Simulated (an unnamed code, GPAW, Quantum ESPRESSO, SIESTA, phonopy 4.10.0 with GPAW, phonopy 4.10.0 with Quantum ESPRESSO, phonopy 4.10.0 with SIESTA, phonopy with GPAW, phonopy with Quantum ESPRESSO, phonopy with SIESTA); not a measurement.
# Ba3PbS (Pm-3m): zone-centre modes from displaced atoms

Is this structure of Ba3PbS (Pm-3m) stable at the zone centre, and do the programs agree?

Program: Quantum ESPRESSO 7.5. Level of theory: DFT LDA, scalar-relativistic, plane waves, JTH PAW pseudopotentials (first level). Results are calculated unless marked as measured.

This is a report of a sequence of runs, with most program output left out.

The structure was built from a prototype and need not be the compound's stable phase.

## 1. Starting point

Symmetry: Pm-3m, No. 221, cubic system. The conventional cell has a = 6.508 Å, b = 6.508 Å, c = 6.508 Å, α = 90.00°, β = 90.00°, γ = 90.00°. Nearest to Pb lie 12 Ba at 4.60 Å. Nearest to S lie 6 Ba at 3.25 Å. Nearest to Ba lie 2 S at 3.25 Å. Farther neighbours and most contacts between anions are not listed.

Coordinates:

```cif
data_structure
_symmetry_space_group_name_H-M 'Pm-3m'
_symmetry_Int_Tables_number 221
_cell_length_a 6.5076
_cell_length_b 6.5076
_cell_length_c 6.5076
_cell_angle_alpha 90.000
_cell_angle_beta 90.000
_cell_angle_gamma 90.000
_cell_volume 275.59
loop_
_atom_site_label
_atom_site_type_symbol
_atom_site_symmetry_multiplicity
_atom_site_Wyckoff_symbol
_atom_site_fract_x
_atom_site_fract_y
_atom_site_fract_z
_atom_site_occupancy
Pb1 Pb 1 a 0.00000 0.00000 0.00000 1
S1 S 1 b 0.50000 0.50000 0.50000 1
Ba1 Ba 3 c 0.50000 0.50000 0.00000 1
```

## 2. A first look

A cheap run with smearing and empty bands tells whether the crystal has a gap, which sets the smearing width and the k meshes later on.

This step: DFT LDA, scalar-relativistic, plane waves, PAW; PAW set soft_1 (unnamed code).

Contents of input.yaml:

```yaml
crystal:
  lattice:
    - [6.5076, 0.0, 0.0]
    - [0.0, 6.5076, 0.0]
    - [0.0, 0.0, 6.5076]
  atoms:
    - { symbol: Pb, position: [0.0, 0.0, 0.0] }
    - { symbol: S, position: [0.5, 0.5, 0.5] }
    - { symbol: Ba, position: [0.5, 0.5, 0.0] }
    - { symbol: Ba, position: [0.5, 0.0, 0.5] }
    - { symbol: Ba, position: [0.0, 0.5, 0.5] }
kpoints:
  mp_grid: { grid: [4, 4, 4] }
hamiltonian:
  xc: lda
  pseudopotentials: { kind: paw, paw: { folder: soft_1 }, xc_functional: pbe }
scf:
  occupations: { method: gaussian, width: 0.1 }
output:
  forces: true
  stress: true
  eigenvalues: true
```

Command:

```bash
$ dft run input.yaml --threads 4 --pin off --max-ram 9216MiB --backend cpu --events-out ev --progress --plain --runs-dir out
```

The job ended after 2.4 s (4 threads of Arm Neoverse V2, shared host; peak memory 0.58 GiB).

Worked out from the results:

```
pressure          : -4.893 GPa
volume per atom   : 55.12 Å³
gap on the k-mesh : 0 eV
```

No gap opens on this mesh, so smearing is kept; the start stands at -4.9 GPa.

## 3. Relaxing the cell, Quantum ESPRESSO LDA

A level has its own equilibrium cell, which is sought here; levels that aren't relaxed below take the first one's cell. Plane waves with JTH PAW potentials: the basis doesn't move with the atoms and converges with the cutoff.

This step: DFT LDA, scalar-relativistic, plane waves, JTH PAW pseudopotentials (Quantum ESPRESSO 7.5).

Contents of relax.py:

```python
import os
import numpy as np
from ase.io import read, write
from ase.calculators.espresso import Espresso, EspressoProfile
from ase.constraints import FixSymmetry
from ase.optimize import BFGS
from ase.filters import FrechetCellFilter

def calculator(label):
    return Espresso(profile=EspressoProfile(command='mpirun -n 4 pw.x -nk 4', pseudo_dir=os.path.abspath('pseudo')), directory=label,
                    pseudopotentials={'Pb': 'Pb.upf', 'S': 'S.upf', 'Ba': 'Ba.upf'}, kpts=(6, 6, 6),
                    input_data=dict(ecutwfc=54.0, ecutrho=270.0, occupations='smearing', smearing='fd', degauss=0.00735, conv_thr=1e-10,
                                    mixing_beta=0.7, electron_maxstep=200, tprnfor=True, tstress=True, disk_io='none'))

atoms = read('POSCAR')
atoms.set_constraint(FixSymmetry(atoms, symprec=1e-3))
atoms.calc = calculator('relax')
opt = BFGS(FrechetCellFilter(atoms), trajectory='relax.traj')
if not opt.run(fmax=0.002, steps=80):
    raise RuntimeError('relaxation not converged')
print('cell', atoms.cell.cellpar().round(4), 'volume per atom', round(atoms.get_volume() / len(atoms), 4))
```

Contents of POSCAR:

```
Pb S  Ba
 1.0000000000000000
     6.5076000000000001    0.0000000000000000    0.0000000000000000
     0.0000000000000000    6.5076000000000001    0.0000000000000000
     0.0000000000000000    0.0000000000000000    6.5076000000000001
 Pb  S   Ba 
   1   1   3
Direct
  0.0000000000000000  0.0000000000000000  0.0000000000000000
  0.5000000000000000  0.5000000000000000  0.5000000000000000
  0.5000000000000000  0.5000000000000000  0.0000000000000000
  0.5000000000000000  0.0000000000000000  0.5000000000000000
  0.0000000000000000  0.5000000000000000  0.5000000000000000
```

Command:

```bash
$ python relax.py
```

The steps of the relaxation:

| step | energy less that of the first step (eV) | volume (Å³) |
| --- | --- | --- |
| 1 | 0.0000 | 275.59 |
| 2 | -0.1139 | 271.71 |
| 3 | -0.9145 | 240.99 |
| 4 | -1.3410 | 213.74 |
| 5 | -1.3745 | 201.85 |
| 6 | -1.3779 | 204.16 |
| 7 | -1.3779 | 204.03 |

| conventional cell, symmetrised | before | after | change |
| --- | --- | --- | --- |
| a (Å) | 6.508 | 5.887 | -9.5 % |
| b (Å) | 6.508 | 5.887 | -9.5 % |
| c (Å) | 6.508 | 5.887 | -9.5 % |
| volume (Å³/atom) | 55.12 | 40.81 | -26.0 % |

Final coordinates:

```cif
data_structure
_symmetry_space_group_name_H-M 'P 1'
_symmetry_Int_Tables_number 1
_cell_length_a 5.8871
_cell_length_b 5.8871
_cell_length_c 5.8871
_cell_angle_alpha 90.000
_cell_angle_beta 90.000
_cell_angle_gamma 90.000
_cell_volume 204.03
loop_
_atom_site_label
_atom_site_type_symbol
_atom_site_fract_x
_atom_site_fract_y
_atom_site_fract_z
_atom_site_occupancy
Pb1 Pb 0.00000 0.00000 0.00000 1
S2 S 0.50000 0.50000 0.50000 1
Ba3 Ba 0.50000 0.50000 0.00000 1
Ba4 Ba 0.50000 0.00000 0.50000 1
Ba5 Ba 0.00000 0.50000 0.50000 1
```

Numbers from this step:

```
volume per atom : 40.81 Å³
```

The cutoff is raised for this step, since the stress converges more slowly than the forces and a low one would shrink the cell.

## 4. Displaced cells, Quantum ESPRESSO LDA (own cell)

At the zone centre all cells move alike, so single atoms of the unit cell are moved, by 0.02 Å along the few directions that symmetry leaves unlike.

Contents of forces.py:

```python
import os
import numpy as np
from ase.io import read, write
from ase.calculators.espresso import Espresso, EspressoProfile
from glob import glob

def calculator(label):
    return Espresso(profile=EspressoProfile(command='mpirun -n 4 pw.x -nk 4', pseudo_dir=os.path.abspath('pseudo')), directory=label,
                    pseudopotentials={'Pb': 'Pb.upf', 'S': 'S.upf', 'Ba': 'Ba.upf'}, kpts=(6, 6, 6),
                    input_data=dict(ecutwfc=40.0, ecutrho=200.0, occupations='smearing', smearing='fd', degauss=0.00735, conv_thr=1e-10,
                                    mixing_beta=0.7, electron_maxstep=200, tprnfor=True, tstress=False, disk_io='none'))

forces = []
for name in sorted(glob('POSCAR-*')):
    atoms = read(name, format='vasp')
    atoms.calc = calculator(name.replace('POSCAR', 'disp'))
    forces.append(atoms.get_forces())
    print(name, 'energy', round(atoms.get_potential_energy(), 6), 'eV  largest force', round(float(abs(forces[-1]).max()), 5), 'eV/A', flush=True)
np.save('forces.npy', np.array(forces))
```

Contents of POSCAR:

```
Pb S  Ba
 1.0000000000000000
     5.8870508000000008    0.0000000000000000    0.0000000000000000
     0.0000000000000000    5.8870508000000008    0.0000000000000000
     0.0000000000000000    0.0000000000000000    5.8870508000000008
 Pb  S   Ba 
   1   1   3
Direct
  0.0000000000000000  0.0000000000000000  0.0000000000000000
  0.5000000000000000  0.5000000000000000  0.5000000000000000
  0.5000000000000000  0.5000000000000000  0.0000000000000000
  0.5000000000000000  0.0000000000000000  0.5000000000000000
  0.0000000000000000  0.5000000000000000  0.5000000000000000
```

Contents of displace.py:

```python
import phonopy
from phonopy.interface.calculator import read_crystal_structure, write_supercells_with_displacements

cell, info = read_crystal_structure('POSCAR', interface_mode='vasp')
ph = phonopy.Phonopy(cell, supercell_matrix=[1, 1, 1], primitive_matrix='P')
ph.generate_displacements(distance=0.02)
write_supercells_with_displacements('vasp', ph.supercell, ph.supercells_with_displacements)
ph.save('phonopy_disp.yaml')
print(len(ph.supercells_with_displacements), 'displaced supercells of', len(ph.supercell), 'atoms')
```

Command:

```bash
$ python displace.py
$ python forces.py
```

The largest force components lie between 0.0082 and 0.12 eV/Å. The forces are taken at 40 Ry, well under the cutoff of the relaxation, so they carry a larger basis error.

## 5. Force constants by phonopy, Quantum ESPRESSO LDA (own cell)

Forces over shifts give the constants, symmetry fills in the rest, and the drift of the forces is removed so that the acoustic modes vanish at Γ.

Contents of phonons.py:

```python
import numpy as np
import phonopy

ph = phonopy.load('phonopy_disp.yaml', produce_fc=False, is_nac=False)
f = np.load('forces.npy')
ph.forces = f - f.mean(axis=1, keepdims=True)
ph.produce_force_constants()
ph.symmetrize_force_constants()
ph.run_qpoints([[0, 0, 0]])
print('THz', np.round(ph.qpoints.frequencies[0], 3))
ph.set_irreps([0, 0, 0], degeneracy_tolerance=0.05)
ph.show_irreps()
```

Command:

```bash
$ python phonons.py
```

Worked out from the results:

| Item | Value |
| --- | --- |
| highest optical zone-centre mode (no LO-TO term) | 252.3 cm⁻¹ |
| lowest optical zone-centre mode | 6.45 cm⁻¹ |

No LO-TO term; unit eigenvectors of the mass-weighted matrix. Modes at Γ, with each element's share of the kinetic energy:

| mode | frequency (cm⁻¹) | symmetry | Pb % | S % | Ba % |
| --- | --- | --- | --- | --- | --- |
| 1 | 0.0 | T1u | 32 | 5 | 63 |
| 2 | 0.0 | T1u | 32 | 5 | 63 |
| 3 | 0.0 | T1u | 32 | 5 | 63 |
| 4 | 6.5 | T2u | 0 | 0 | 100 |
| 5 | 6.5 | T2u | 0 | 0 | 100 |
| 6 | 6.5 | T2u | 0 | 0 | 100 |
| 7 | 14.1 | T1u | 64 | 0 | 36 |
| 8 | 14.1 | T1u | 64 | 0 | 36 |
| 9 | 14.1 | T1u | 64 | 0 | 36 |
| 10 | 76.7 | T1u | 5 | 16 | 79 |
| 11 | 76.7 | T1u | 5 | 16 | 79 |
| 12 | 76.7 | T1u | 5 | 16 | 79 |
| 13 | 252.3 | T1u | 0 | 79 | 21 |
| 14 | 252.3 | T1u | 0 | 79 | 21 |
| 15 | 252.3 | T1u | 0 | 79 | 21 |

Displacements in mode 9 (14.1 cm⁻¹), the largest set to 1:
```
Pb1 -0.01  0.01  1.00
S2   0.00  0.00 -0.12
Ba3  0.00  0.00 -0.20
Ba4  0.00  0.00 -0.64
Ba5  0.00  0.00 -0.64
```

Displacements in mode 14 (252.3 cm⁻¹), the largest set to 1:
```
Pb1  0.00  0.00  0.00
S2   0.00  1.00  0.53
Ba3  0.00  0.01 -0.13
Ba4  0.00 -0.25  0.01
Ba5  0.00  0.01  0.01
```

The lowest optical mode at Γ lies at 6 cm⁻¹.

## 6. Forces on displaced atoms, GPAW LDA

Plane waves don't move with the atoms and converge with the cutoff; the PAW setups add fixed atomic parts.

This step: DFT LDA, scalar-relativistic, plane waves, GPAW PAW setups (GPAW 26.7.0).

Contents of forces.py:

```python
import os
import numpy as np
from ase.io import read, write
from gpaw import GPAW, PW, FermiDirac
from glob import glob
from ase.parallel import parprint, world

def calculator(label):
    return GPAW(mode=PW(500), xc='LDA', kpts={'size': (6, 6, 6), 'gamma': True}, occupations=FermiDirac(0.1),
                convergence={'forces': 1e-4, 'density': 1e-7}, maxiter=200, txt=label + '.txt')

forces = []
for name in sorted(glob('POSCAR-*')):
    atoms = read(name, format='vasp')
    atoms.calc = calculator(name.replace('POSCAR', 'disp'))
    forces.append(atoms.get_forces())
    parprint(name, 'energy', round(atoms.get_potential_energy(), 6), 'eV  largest force', round(float(abs(forces[-1]).max()), 5), 'eV/A', flush=True)
if world.rank == 0:
    np.save('forces.npy', np.array(forces))
```

POSCAR is that of step 4.

displace.py is that of step 4.

Command:

```bash
$ python displace.py
$ mpirun -n 4 gpaw python forces.py
```

Worked out from the results:

```yaml
net_force_left_over_by_displaced_cell: 1.00e-5, 0, 0 eV/Å
```

The largest force components lie between 0.0083 and 0.12 eV/Å.

## 7. From forces to phonons, GPAW LDA

phonons.py is that of step 5.

Command:

```bash
$ python phonons.py
```

Numbers from this step:

```
highest optical zone-centre mode (no LO-TO term) : 251.7 cm⁻¹
lowest optical zone-centre mode                  : 3.44 cm⁻¹
```

No LO-TO term; unit eigenvectors of the mass-weighted matrix. The modes at Γ (shares of kinetic energy by element, %):

| mode | frequency (cm⁻¹) | symmetry | Pb % | S % | Ba % |
| --- | --- | --- | --- | --- | --- |
| 1 | 0.0 | T1u | 32 | 5 | 63 |
| 2 | 0.0 | T1u | 32 | 5 | 63 |
| 3 | 0.0 | T1u | 32 | 5 | 63 |
| 4 | 3.4 | T2u | 0 | 0 | 100 |
| 5 | 3.4 | T2u | 0 | 0 | 100 |
| 6 | 3.4 | T2u | 0 | 0 | 100 |
| 7 | 12.8 | T1u | 64 | 0 | 36 |
| 8 | 12.8 | T1u | 64 | 0 | 36 |
| 9 | 12.8 | T1u | 64 | 0 | 36 |
| 10 | 77.4 | T1u | 4 | 16 | 79 |
| 11 | 77.4 | T1u | 4 | 16 | 79 |
| 12 | 77.4 | T1u | 4 | 16 | 79 |
| 13 | 251.7 | T1u | 0 | 79 | 21 |
| 14 | 251.7 | T1u | 0 | 79 | 21 |
| 15 | 251.7 | T1u | 0 | 79 | 21 |

The highest optical mode goes from 252.3 cm⁻¹ in the first level to 251.7 cm⁻¹ in the same cell.

## 8. The two compared: Quantum ESPRESSO LDA JTH PAW 40 (own cell) and GPAW LDA 500

Both runs label their modes, so like is set beside like.

Worked out from the results:

```
root-mean-square difference : 1.72 cm⁻¹
largest difference          : 3.01 cm⁻¹
```

Optical modes, paired by symmetry label. Frequencies side by side, by row:

| q (reciprocal lattice) | mode | Quantum ESPRESSO LDA JTH PAW 40 (own cell) (cm⁻¹) | GPAW LDA 500 (cm⁻¹) |
| --- | --- | --- | --- |
| 0 0 0 | 4 | 6.45 | 3.44 |
| 0 0 0 | 5 | 6.45 | 3.44 |
| 0 0 0 | 6 | 6.45 | 3.44 |
| 0 0 0 | 7 | 14.12 | 12.77 |
| 0 0 0 | 8 | 14.12 | 12.77 |
| 0 0 0 | 9 | 14.12 | 12.77 |
| 0 0 0 | 10 | 76.69 | 77.43 |
| 0 0 0 | 11 | 76.69 | 77.43 |
| 0 0 0 | 12 | 76.69 | 77.43 |
| 0 0 0 | 13 | 252.3 | 251.7 |
| 0 0 0 | 14 | 252.3 | 251.7 |
| 0 0 0 | 15 | 252.3 | 251.7 |

The largest difference on the solved modes is 3.0 cm⁻¹, 1.2 % of the first level's highest frequency, on a mode that goes from 6 to 3 cm⁻¹.

## 9. The level's own cell, SIESTA LDA TZP

A level has its own equilibrium cell, which is sought here; levels that aren't relaxed below take the first one's cell. Strictly confined atomic orbitals (TZP) keep the basis small; forces then carry an error of the basis and a ripple from the real-space grid.

This step: DFT LDA, numerical atomic orbitals (TZP), PseudoDojo norm-conserving pseudopotentials converted to PSML (SIESTA 5.4.2).

Contents of relax.py:

```python
import os
import numpy as np
from ase.io import read, write
from ase.units import Rydberg
from ase.calculators.siesta import Siesta
from ase.calculators.siesta.parameters import Species
from ase.constraints import FixSymmetry
from ase.optimize import BFGS
from ase.filters import FrechetCellFilter

def calculator(label):
    return Siesta(label='siesta', directory=label, command='mpirun -n 4 siesta < PREFIX.fdf > PREFIX.out', xc='PW92', basis_set='TZP',
                  energy_shift=0.002 * Rydberg, mesh_cutoff=800 * Rydberg, spin='non-polarized', pseudo_path=os.path.abspath('pseudo'), symlink_pseudos=True,
                  species=[Species(symbol=e, basis_set='TZP', pseudopotential=e + '.psml') for e in ['Pb', 'S', 'Ba']],
                  fdf_arguments={'kgrid.MonkhorstPack': ['6 0 0 0.0', '0 6 0 0.0', '0 0 6 0.0'], 'SCF.DM.Tolerance': 1e-6, 'MaxSCFIterations': 200, 'SCF.MustConverge': True,
                                 'ElectronicTemperature': '0.1 eV', 'SCF.Mixer.Weight': 0.2, 'SCF.Mixer.History': 8, 'Diag.ParallelOverK': True,
                                 'Grid.CellSampling': ['0.5 0.5 0.0', '0.5 0.0 0.5', '0.0 0.5 0.5']})

atoms = read('POSCAR')
atoms.set_constraint(FixSymmetry(atoms, symprec=1e-3))
atoms.calc = calculator('relax')
opt = BFGS(FrechetCellFilter(atoms), trajectory='relax.traj')
if not opt.run(fmax=0.002, steps=80):
    raise RuntimeError('relaxation not converged')
print('cell', atoms.cell.cellpar().round(4), 'volume per atom', round(atoms.get_volume() / len(atoms), 4))
```

POSCAR is that of step 6.

Command:

```bash
$ python relax.py
```

The steps of the relaxation:

| step | energy less that of the first step (eV) | volume (Å³) |
| --- | --- | --- |
| 1 | 0.0000 | 204.03 |
| 2 | -0.0478 | 205.92 |
| 3 | -0.3322 | 229.97 |
| 4 | -0.3332 | 231.50 |
| 5 | -0.3332 | 231.60 |

| conventional cell, symmetrised | before | after | change |
| --- | --- | --- | --- |
| a (Å) | 5.887 | 6.141 | +4.3 % |
| b (Å) | 5.887 | 6.141 | +4.3 % |
| c (Å) | 5.887 | 6.141 | +4.3 % |
| volume (Å³/atom) | 40.81 | 46.32 | +13.5 % |

The relaxed structure:

```
CELL_PARAMETERS angstrom
6.14107 0.00000 0.00000
0.00000 6.14107 0.00000
0.00000 0.00000 6.14107
ATOMIC_POSITIONS crystal
Pb 0.00000 0.00000 0.00000
S 0.50000 0.50000 0.50000
Ba 0.50000 0.50000 0.00000
Ba 0.50000 0.00000 0.50000
Ba 0.00000 0.50000 0.50000
```

Worked out from the results:

```yaml
volume_per_atom: 46.32 Å³
```

Its volume is 13.5 % above that of the first level, more than one functional should allow: the basis or the potentials of one of the two are at fault.

## 10. Displaced cells, SIESTA LDA TZP (own cell)

Contents of forces.py:

```python
import os
import numpy as np
from ase.io import read, write
from ase.units import Rydberg
from ase.calculators.siesta import Siesta
from ase.calculators.siesta.parameters import Species
from glob import glob

def calculator(label):
    return Siesta(label='siesta', directory=label, command='mpirun -n 4 siesta < PREFIX.fdf > PREFIX.out', xc='PW92', basis_set='TZP',
                  energy_shift=0.002 * Rydberg, mesh_cutoff=800 * Rydberg, spin='non-polarized', pseudo_path=os.path.abspath('pseudo'), symlink_pseudos=True,
                  species=[Species(symbol=e, basis_set='TZP', pseudopotential=e + '.psml') for e in ['Pb', 'S', 'Ba']],
                  fdf_arguments={'kgrid.MonkhorstPack': ['6 0 0 0.0', '0 6 0 0.0', '0 0 6 0.0'], 'SCF.DM.Tolerance': 1e-6, 'MaxSCFIterations': 200, 'SCF.MustConverge': True,
                                 'ElectronicTemperature': '0.1 eV', 'SCF.Mixer.Weight': 0.2, 'SCF.Mixer.History': 8, 'Diag.ParallelOverK': True,
                                 'Grid.CellSampling': ['0.5 0.5 0.0', '0.5 0.0 0.5', '0.0 0.5 0.5']})

forces = []
for name in sorted(glob('POSCAR-*')):
    atoms = read(name, format='vasp')
    atoms.calc = calculator(name.replace('POSCAR', 'disp'))
    forces.append(atoms.get_forces())
    print(name, 'energy', round(atoms.get_potential_energy(), 6), 'eV  largest force', round(float(abs(forces[-1]).max()), 5), 'eV/A', flush=True)
np.save('forces.npy', np.array(forces))
```

Contents of POSCAR:

```
Pb S  Ba
 1.0000000000000000
     6.1410672999999978    0.0000000000000000    0.0000000000000000
     0.0000000000000000    6.1410672999999978    0.0000000000000000
     0.0000000000000000    0.0000000000000000    6.1410672999999978
 Pb  S   Ba 
   1   1   3
Direct
  0.0000000000000000  0.0000000000000000  0.0000000000000000
  0.5000000000000000  0.5000000000000000  0.5000000000000000
  0.5000000000000000  0.5000000000000000  0.0000000000000000
  0.5000000000000000  0.0000000000000000  0.5000000000000000
  0.0000000000000000  0.5000000000000000  0.5000000000000000
```

displace.py is that of step 6.

Command:

```bash
$ python displace.py
$ python forces.py
```

Numbers from this step:

```yaml
net_force_left_over_by_displaced_cell: 1.90e-4, 3.00e-5, 1.00e-5 eV/Å
```

The largest force components lie between 0.034 and 0.15 eV/Å.

## 11. From forces to phonons, SIESTA LDA TZP (own cell)

phonons.py is that of step 7.

Command:

```bash
$ python phonons.py
```

Worked out from the results:

| Property | Result |
| --- | --- |
| highest optical zone-centre mode (no LO-TO term) | 272.5 cm⁻¹ |
| lowest optical zone-centre mode | 51.98 cm⁻¹ |

(Part 1 of 2 ends here.)

[Host names and launcher messages were left out of these logs when they were recorded.]

[Logs are printed without paths, hosts, clocks, repeated set-up lines and the standing remarks that a program may print on its own settings, such as how far it seeks lower states.]

[Hosts, paths, dates, database ids (printed as entryN), source tags and the programs' standing remarks are cut or masked in the printed files.]
